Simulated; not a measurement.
# Binding across the interface in h-BN/1T-TaS2 heterobilayer (59 atoms), part 3 of 3

Aim: the interaction energy between the two parts of h-BN/1T-TaS2 heterobilayer (59 atoms) and its distance dependence.

Kohn-Sham DFT, PBE+D3(BJ), PAW (set soft_2), plane waves.

The cell: 16 B, 16 N, 9 Ta and 18 S. Spin–orbit coupling is left out.

So far. Step 3 (Relaxation): The relaxation converged after 4 steps, 0.212 eV below its start, with a largest force component of 0.015 eV/Å. Step 6 (The upper part alone): The whole (-114346.057 eV) less the lower (-8681.292 eV) and the upper part (-105663.033 eV) leaves -1.732 eV.

## 7. Upper part moved by +0.3 Å

Moving the upper part rigidly maps the well in which it sits.

The input, input.yaml:

```yaml
crystal:
  lattice:
    - [10.048, 0.0, 0.0]
    - [-5.024, 8.70182, 0.0]
    - [0.0, 0.0, 18.37]
  atoms:
    - { symbol: B, position: [0.0833, 0.16698, 0.32535] }
    - { symbol: "N", position: [0.16658, 0.08364, 0.3232] }
    - { symbol: B, position: [0.08328, 0.41698, 0.32774] }
    - { symbol: "N", position: [0.16662, 0.33361, 0.3261] }
    - { symbol: B, position: [0.08325, 0.66706, 0.32703] }
    - { symbol: "N", position: [0.16657, 0.58371, 0.32774] }
    [... 47 atom lines left out ...]
    - { symbol: Ta, position: [0.34723, 0.52202, 0.60645] }
    - { symbol: S, position: [0.45891, 0.74415, 0.52257] }
    - { symbol: S, position: [0.56978, 0.63314, 0.6903] }
    - { symbol: Ta, position: [0.34737, 0.85433, 0.60621] }
    - { symbol: S, position: [0.45912, 0.07775, 0.52321] }
    - { symbol: S, position: [0.56977, 0.96651, 0.69008] }
kpoints:
  mp_grid: { grid: [3, 3, 1] }
hamiltonian:
  xc: pbe
  dispersion: d3bj
scf:
  occupations: { method: gaussian, width: 0.05 }
output:
  forces: true
  eigenvalues: true
```

Started as:

```bash
dft run input.yaml --threads 8 --pin off --max-ram 15872MiB --backend cpu --events-out ev --progress --plain --runs-dir out
```

Numbers of over 12 decimals in the logs are rounded to 6 here.

The log of the run:

```text
[...]
Crystal: 59 atoms, lattice volume = 1606.197 Å³
Basis set: ecut = 420 eV, 31333 PW (Γ), exchange–correlation on 144×144×250 points (8 copies of the dense FFT grid, shifted against one another)
Bands: 236, of which v1, the nominal top of the filled ones, is band 177 counted from 1 (176 counted from 0)
Symmetry: 1 space group operations
[...]
k-points: 5 of 9 (time reversal used)
[...]
SCF iter   1: F=—  HF=-114345.987561 eV  |F-HF|=—  |Δ(HF+E_count)|=         —  Δρ=2.85e-3  dr2=7.72e-1  ethr=1.77e-3  ⟨swp⟩=7.6  Hψ=5719  notcnv=0  defer=145
[...]
SCF iter  10: F=-114345.912723 eV  HF=-114345.912723 eV  |F-HF|=1.74e-8  |Δ(HF+E_count)|=   5.77e-7  Δρ=1.54e-6  dr2=6.32e-8  ethr=2.83e-11  ⟨swp⟩=15.0  Hψ=4973  notcnv=0
SCF 1 converged in 10 iterations: F = -114345.912723 eV  dr2 = 6.32e-8
[...]
SCF converged after 10 iterations
Free energy (F): -114345.912723 eV
[...]
Internal energy: -114345.876968 eV  (E = F + TS)
E sigma→0 (E₀):  -114345.894846 eV
Entropy (-TS):   -0.035754 eV (-0.606 meV/atom)
Fermi energy:    1.853312 eV
[...]
--- Forces (eV/Å), atoms counted from 1 ---
  atom   1  B      0.00153453    -0.00658879     0.01280041
  atom   2  N     -0.01283769     0.00559684     0.06384794
  atom   3  B     -0.00375425     0.00011320     0.00063112
  atom   4  N     -0.02464471     0.01177473     0.04121245
  atom   5  B      0.00146570     0.00676342     0.00569420
  atom   6  N      0.00969041    -0.01142002     0.02687312
  atom   7  B      0.00228197    -0.00626584     0.01789209
  atom   8  N     -0.00948185    -0.02583916     0.05229709
  atom   9  B     -0.00119189     0.00299336     0.02489684
  atom  10  N      0.02005658    -0.01248507     0.06227303
  atom  11  B      0.01071361     0.00419363     0.01160257
  atom  12  N      0.00034903     0.01737336     0.05919833
  atom  13  B     -0.00058932    -0.00532807     0.00531098
  atom  14  N     -0.00431701     0.00674540     0.02585775
[...]
atom  58  S     -0.01126021     0.00594649    -0.09466966
  atom  59  S      0.00070813     0.00241670    -0.00219052
  max |Σ_I F_I| component: 2.79e-5 eV/Å
--- Band table (eV; the first three rows and the last of 5) ---
[...]
```

The job ended after 38 s (8 threads of Arm Neoverse V1, shared host; peak memory 7.5 GiB).

Upper part moved by +0.3 Å: the energy stands 0.144 eV above that of the reference.

## 8. Upper part moved by -0.3 Å

Another point of the curve.

Input and log are left out; they have the form of those shown for this kind of step.

Wall time 41 s (8 threads of Arm Neoverse V1, shared host); peak memory 7.5 GiB.

Upper part moved by -0.3 Å: the energy stands 0.246 eV above that of the reference.

## 9. Upper part moved by +0.8 Å

Another point of the curve.

input.yaml, as its differences from that of step 7:

```diff
@@ -13,8 +13,8 @@
     [... 47 atom lines left out ...]
-    - { symbol: Ta, position: [0.34723, 0.52202, 0.60645] }
-    - { symbol: S, position: [0.45891, 0.74415, 0.52257] }
-    - { symbol: S, position: [0.56978, 0.63314, 0.6903] }
-    - { symbol: Ta, position: [0.34737, 0.85433, 0.60621] }
-    - { symbol: S, position: [0.45912, 0.07775, 0.52321] }
-    - { symbol: S, position: [0.56977, 0.96651, 0.69008] }
+    - { symbol: Ta, position: [0.34723, 0.52202, 0.63367] }
+    - { symbol: S, position: [0.45891, 0.74415, 0.54979] }
+    - { symbol: S, position: [0.56978, 0.63314, 0.71752] }
+    - { symbol: Ta, position: [0.34737, 0.85433, 0.63343] }
+    - { symbol: S, position: [0.45912, 0.07775, 0.55043] }
+    - { symbol: S, position: [0.56977, 0.96651, 0.7173] }
 kpoints:
```

The log of the run:

```text
[...]
Crystal: 59 atoms, lattice volume = 1606.197 Å³
Basis set: ecut = 420 eV, 31333 PW (Γ), exchange–correlation on 144×144×250 points (8 copies of the dense FFT grid, shifted against one another)
Bands: 236, of which v1, the nominal top of the filled ones, is band 177 counted from 1 (176 counted from 0)
Symmetry: 1 space group operations
[...]
k-points: 5 of 9 (time reversal used)
[...]
SCF iter   1: F=—  HF=-114345.516860 eV  |F-HF|=—  |Δ(HF+E_count)|=         —  Δρ=2.48e-3  dr2=3.86e-1  ethr=1.77e-3  ⟨swp⟩=7.0  Hψ=5492  notcnv=0  defer=142
[...]
SCF iter   5: F=—  HF=-114345.496052 eV  |F-HF|=—  |Δ(HF+E_count)|=   2.64e-4  Δρ=1.76e-4  dr2=8.01e-4  ethr=1.10e-6  ⟨swp⟩=2.0  Hψ=1627  notcnv=0  defer=70
[...]
SCF iter   9: F=—  HF=-114345.494822 eV  |F-HF|=—  |Δ(HF+E_count)|=   1.08e-6  Δρ=3.07e-6  dr2=2.94e-7  ethr=3.05e-10  ⟨swp⟩=2.2  Hψ=1630  notcnv=0  defer=76
SCF iter  10: F=-114345.494822 eV  HF=-114345.494822 eV  |F-HF|=2.40e-9  |Δ(HF+E_count)|=   3.75e-7  Δρ=1.17e-6  dr2=3.47e-8  ethr=2.83e-11  ⟨swp⟩=14.6  Hψ=4937  notcnv=0
SCF 1 converged in 10 iterations: F = -114345.494822 eV  dr2 = 3.47e-8
[...]
SCF converged after 10 iterations
Free energy (F): -114345.494822 eV
[...]
Internal energy: -114345.459067 eV  (E = F + TS)
E sigma→0 (E₀):  -114345.476945 eV
Entropy (-TS):   -0.035755 eV (-0.606 meV/atom)
Fermi energy:    1.823088 eV
[...]
Σ components = -114345.494822   (vs F -114345.494822, Δ=0.00e0)
--- Forces (eV/Å), atoms counted from 1 ---
  atom   1  B     -0.00074114    -0.00565936     0.00979927
  atom   2  N     -0.01736711     0.00502836     0.08645082
  atom   3  B     -0.00512923     0.00056045    -0.01185596
  atom   4  N     -0.03083496     0.01650793     0.05441902
[...]
atom  59  S      0.00109706     0.00239313    -0.00328331
  max |Σ_I F_I| component: 1.84e-4 eV/Å
--- Band table (eV; the first three rows and the last of 5) ---
[...]
```

The job ended after 39 s (8 threads; peak memory 7.5 GiB).

Upper part moved by +0.8 Å: the energy stands 0.562 eV above that of the reference.

## 10. Upper part moved by +1.6 Å

Another point of the curve.

Input and log are left out; they have the form of those shown for this kind of step.

The job ended after 41 s (8 threads of Arm Neoverse V1, shared host; peak memory 7.5 GiB; 5.4 min of CPU time).

Upper part moved by +1.6 Å: the energy stands 1.07 eV above that of the reference.

## 11. Upper part moved by +3 Å

Another point of the curve.

Input and log are left out; they have the form of those shown for this kind of step.

It took 40 s on 8 threads of Arm Neoverse V1, shared host; peak memory 7.5 GiB.

Upper part moved by +3 Å: the energy stands 1.43 eV above that of the reference.

## 12. Interaction energy

Whole cell less its two parts, each frozen at the geometry of the whole and solved in the same cell with the same functional, so that energy zeros cancel. The upper part is 'layer 2' and the lower part 'layer 1'. The nearest atoms of the two parts stand 3.30 Å apart. The face is 87.44 Å².

```tsv
functional	interaction energy (eV)	of it, the added dispersion term (eV)	per area (meV/Å²)	per area (J/m²)	per atom of the upper part (meV)
PBE+D3(BJ)	-1.732	-2.047	-19.8	-0.32	-64.2
```

## 13. Energy against separation

The upper part is moved rigidly along the normal from its place in the reference.

```tsv
shift (Å)	energy change (eV)	per area (meV/Å²)	share of the binding lost (%)
-0.3	0.246	2.81	-
+0.0	0.000	0.00	-
+0.3	0.144	1.65	8
+0.8	0.562	6.43	32
+1.6	1.068	12.21	62
+3.0	1.428	16.33	82
```

## 14. Levels of whole and parts

```tsv
cell	gap (eV)	vacuum level at the upper face, over the highest filled level, or over E_F where no gap is given (eV)	moment (μB)
whole	-	-	no spin
lower part	4.66	5.82	no spin
upper part	-	5.12	no spin
```

A dash marks a cell without a clear gap, or without a flat potential in the vacuum.

## 15. Outcome

The parts bind with 19.8 meV/Å² (1.73 eV for the cell) at the level PBE+D3(BJ), the size of van der Waals binding between sheets. The added dispersion term contributes -2.047 eV, the functional itself 0.314 eV. The curvature over ±0.3 Å is 0.79×10²⁰ N/m³, and the energy rises faster on the near side. At +3.0 Å, 82 % of the binding is lost; the shift also narrows the vacuum to the periodic image.

Caveats: The parts are frozen, so the energy of their deformation isn't counted. No correction is made for dipoles across the vacuum, and the parts also feel their periodic images through it. The slab bears a dipole and has periodic images along its normal, so a spurious field crosses the vacuum. The electron count is odd and the run has no spin polarisation.

The DFT runs together took 7.9 min of wall time.

[Logs are printed without paths, hosts, clocks, repeated set-up lines and the standing remarks that a program may print on its own settings, such as how far it seeks lower states.]

[Hosts, paths, dates, database ids (printed as entryN), source tags and the programs' standing remarks are cut or masked in the printed files.]
